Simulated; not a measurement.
# 4-layer Ga2S2 (AB) in a perpendicular field, part 4 of 4

What dipole does a perpendicular field induce in the 4-layer Ga2S2 (AB), and does the gap follow? A positive field points along +c.

Plane-wave DFT, PBEsol-D3(BJ), built-in PAW.

So far. Step 10 (Field on, atoms free, field -0.1 V/Å): The dipole is -0.152 e·Å, -0.154 e·Å from its value without field, and the gap on the mesh 1.467 eV. Step 11 (Response, atoms relaxed): The induced dipole is that of a conductor 25.67 Å thick.

## 13. Varying the input: efield.ramp_width = 0.15

Another changed input: it repeats the earlier run at 0.1 V/Å with efield.ramp_width from 0.06 to 0.15.

input.yaml

```yaml
crystal:
  lattice:
    - [3.537083389, 0.0, 0.0]
    - [-1.7685416945, 3.0632040702, 0.0]
    - [0.0, 0.0, 45.0520850381]
  atoms:
    - { symbol: S, position: [0.3333333333, 0.6666666667, 0.1997687786] }
    - { symbol: Ga, position: [0.0, 0.0, 0.2240924136] }
    - { symbol: Ga, position: [0.0, 0.0, 0.2778377825] }
    - { symbol: S, position: [0.3333333333, 0.6666666667, 0.3020365855] }
    - { symbol: S, position: [0.6666666667, 0.3333333333, 0.3659967576] }
    - { symbol: Ga, position: [0.3333333333, 0.6666666667, 0.3901939164] }
    - { symbol: Ga, position: [0.3333333333, 0.6666666667, 0.4438773424] }
    - { symbol: S, position: [0.6666666667, 0.3333333333, 0.4680739025] }
    - { symbol: S, position: [0.3333333333, 0.6666666667, 0.5319449162] }
    - { symbol: Ga, position: [0.0, 0.0, 0.5561278876] }
    - { symbol: Ga, position: [0.0, 0.0, 0.6098179312] }
    - { symbol: S, position: [0.3333333333, 0.6666666667, 0.6340017332] }
    - { symbol: S, position: [0.6666666667, 0.3333333333, 0.6979533589] }
    - { symbol: Ga, position: [0.3333333333, 0.6666666667, 0.7221654368] }
    - { symbol: Ga, position: [0.3333333333, 0.6666666667, 0.775907973] }
    - { symbol: S, position: [0.6666666667, 0.3333333333, 0.8002312214] }
kpoints:
  mp_grid: { grid: [18, 18, 1] }
  band_path:
    path: [[0, 0, 0], [0.5, 0, 0], [0.33333333, 0.33333333, 0], [0, 0, 0]]
    npoints: 16
hamiltonian:
  xc: pbesol
  dispersion: d3bj
scf:
  occupations: { method: fermi_dirac, width: 0.02585 }
  convergence: { dr2_threshold: 1.0e-10 }
efield:
  axis: 3
  dipole_correction: true
  ramp_position: 0.97
  ramp_width: 0.15
  amplitude: 0.1
output:
  write_potential: true
  write_density: true
  volumetric_format: npy
```

On the command line:

```bash
$ dft run input.yaml --threads 8 --pin off --max-ram 12288MiB --backend cpu --events-out ev --progress --plain --runs-dir out
```

Numbers of over 12 decimals in the logs are rounded to 6 here.

The log of the run:

```text
[...]
Crystal: 16 atoms, lattice volume = 488.131 Å³
Basis set: ecut = 420 eV, 9445 PW (Γ)
Bands: 92, of which v1, the nominal top of the filled ones, is band 76 counted from 1 (75 counted from 0)
Symmetry: 6 space group operations
[...]
k-points: 37 of 324 (time reversal used)
[...]
SCF iter   1: F=—  HF=-37040.750829 eV  |F-HF|=—  |Δ(HF+E_count)|=         —  Δρ=3.36e-2  dr2=6.17e0  ethr=3.10e-3  p=0.175 e·Å  D=6.48e-2 V/Å  ΔV_dip=-2.92 eV  dr2_dipole=4.40e-3  V_vac-E_F(+/−)=6.28/5.43 eV  ⟨swp⟩=7.1  Hψ=13402  notcnv=0  defer=5
[...]
SCF iter  15: F=-37038.970286 eV  HF=-37038.970286 eV  |F-HF|=9.46e-11  |Δ(HF+E_count)|=  6.55e-11  Δρ=6.65e-8  dr2=3.75e-11  ethr=1.00e-12  p=0.153 e·Å  D=5.65e-2 V/Å  ΔV_dip=-2.55 eV  dr2_dipole=1.69e-11  V_vac-E_F(+/−)=5.60/4.38 eV  ⟨swp⟩=3.0  Hψ=8483  notcnv=0
WARN: efield: at this solve's end the planar-averaged density reaches 5.71e-4 e/Å³ inside the ramp window [0.9478, 0.1422] (bound 1e-5 e/Å³), and -2.35e-5 e/Å³ on another of its planes; the window's nearer edge stands 2.59 Å from this solve's nearest atom along the axis. Its free energy, forces, stress, dipole, levels and responses can be off, and this figure does not tell by how much. The cell may have no vacuum along `efield.axis`. A short vacuum, a low `basis.ecutwfc` or `basis.ecutrho_ratio` and negative occupations (`scf.occupations.method`) can put density there. See the manual's quickstart, § The vacuum guard
SCF 1 converged in 15 iterations: F = -37038.970286 eV  dr2 = 3.75e-11
[...]
SCF converged after 15 iterations
Free energy (F): -37038.970286 eV
[...]
Internal energy: -37038.970286 eV  (E = F + TS)
E sigma→0 (E₀):  -37038.970286 eV
Fermi energy:    3.406814 eV
Dipole field:    D = 0.056534 V/Å  (p = 0.152505 e·Å, saw-weighted, corrected)
Work function:   not extracted (applied field tilts the vacuum); planar V_es + V_field profile in the machine report
[...]
Vacuum region:   at the solve's end the planar-averaged density reaches 5.71e-4 e/Å³ inside the ramp window [0.9478, 0.1422] (bound 1e-5 e/Å³), and -2.35e-5 e/Å³ on another of its planes
[...]
--- Band table (eV; the first three rows and the last of 37) ---
  k-point 0: bands = [... 72 lower, 1.4882, 1.6574, 2.1856, 2.6736, 4.5378, 4.8146, 5.0642, 5.2789, ... 12 higher]
  k-point 1: bands = [... 72 lower, 1.4396, 1.7648, 2.2297, 2.6740, 4.7611, 5.0148, 5.2361, 5.4417, ... 12 higher]
  k-point 2: bands = [... 72 lower, 1.4729, 1.8541, 2.2587, 2.6338, 5.2141, 5.4205, 5.5829, 5.7624, ... 12 higher]
  k-point 36: bands = [... 72 lower, 0.4903, 0.5776, 0.6928, 0.8542, 4.3723, 4.4079, 4.6524, 4.6670, ... 12 higher]
```

Wall time 62 s (8 threads of Arm Neoverse V2, shared host); peak memory 3 GiB; 8.2 min of CPU time.

This step gave:

```yaml
gap_on_the_k_mesh: 1.452 eV
dipole_along_the_normal: 0.1525 e·Å
gap_along_the_path: 1.451 eV
smallest_direct_gap_along_the_path: 1.864 eV
gap_the_smaller_of_path_and_mesh: 1.451 eV
```

The electronic bands at the labelled points (eV, zero at the Fermi level of the run, which the smearing sets inside the gap):

| point | band 73 | band 74 | band 75 | band 76 | band 77 | band 78 | band 79 | band 80 |
| --- | --- | --- | --- | --- | --- | --- | --- | --- |
| Γ | -1.92 | -1.75 | -1.22 | -0.73 | 1.13 | 1.41 | 1.66 | 1.87 |
| halfway | -1.84 | -1.59 | -1.43 | -1.24 | 1.54 | 1.69 | 1.82 | 1.98 |
| M | -2.90 | -2.74 | -2.59 | -2.47 | 0.72 | 0.80 | 0.97 | 1.14 |
| halfway | -2.80 | -2.73 | -2.52 | -2.51 | 1.24 | 1.33 | 1.45 | 1.61 |
| K | -2.92 | -2.83 | -2.71 | -2.55 | 0.97 | 1.00 | 1.25 | 1.26 |
| halfway | -1.82 | -1.65 | -1.52 | -1.38 | 2.12 | 2.22 | 2.35 | 2.47 |
| Γ | -1.92 | -1.75 | -1.22 | -0.73 | 1.13 | 1.41 | 1.66 | 1.87 |

| quantity | this run | earlier run | difference |
| --- | --- | --- | --- |
| dipole along the normal (e·Å) | 0.1525 | 0.1527 | -1.6e-4 |
| gap along the path (eV) | 1.451 | 1.451 | -1.9e-4 |
| smallest direct gap along the path (eV) | 1.864 | 1.864 | -9.2e-5 |
| gap on the k-mesh (eV) | 1.452 | 1.452 | -2.0e-4 |

Nothing in the table moves by 0.01 in its unit (for the dipole 0.5 % and 5e-5 e·Å).

## 14. Summary of results

```json
{
 "gap without field": "1.54 eV",
 "ionisation energy, upper face": "5.56 eV",
 "electron affinity, upper face": "4.02 eV",
 "step between the vacuum levels": "-0.0266 eV",
 "equivalent conductor thickness, atoms held": "25.2 Å",
 "equivalent conductor thickness, atoms relaxed": "25.7 Å"
}
```

What this shows: The induced dipole equals that of a perfect conductor 25.23 Å thick, while the outer atoms lie 27.05 Å apart; an out-of-plane ε follows only once a thickness t is chosen, by 1 − 1/ε = 25.23 Å / t. The two faces differ: the vacuum level above lies 0.03 eV lower than the one below. The gap goes from 1.54 eV to 0.44 eV at 0.5 V/Å. Letting the atoms follow the field adds 0.43 Å to the equivalent conductor thickness: the ionic part of the response. With the field reversed the gap is 1.00 eV at -0.3 V/Å. Semilocal functionals give gaps that are too small, and excitons are not included. Spin-orbit coupling is left out. With this functional, D3(BJ) tends to leave the relaxed cell short of measured lattice constants, by some per cent.

[Logs are printed without paths, hosts, clocks, repeated set-up lines and the standing remarks that a program may print on its own settings, such as how far it seeks lower states.]

[Hosts, paths, dates, database ids (printed as entryN), source tags and the programs' standing remarks are cut or masked in the printed files.]

[Maps of the electrostatic potential energy from the program leave out the sawtooth potential of an applied field or a dipole correction, so their vacuum need not be flat; planar profiles and work functions include it.]
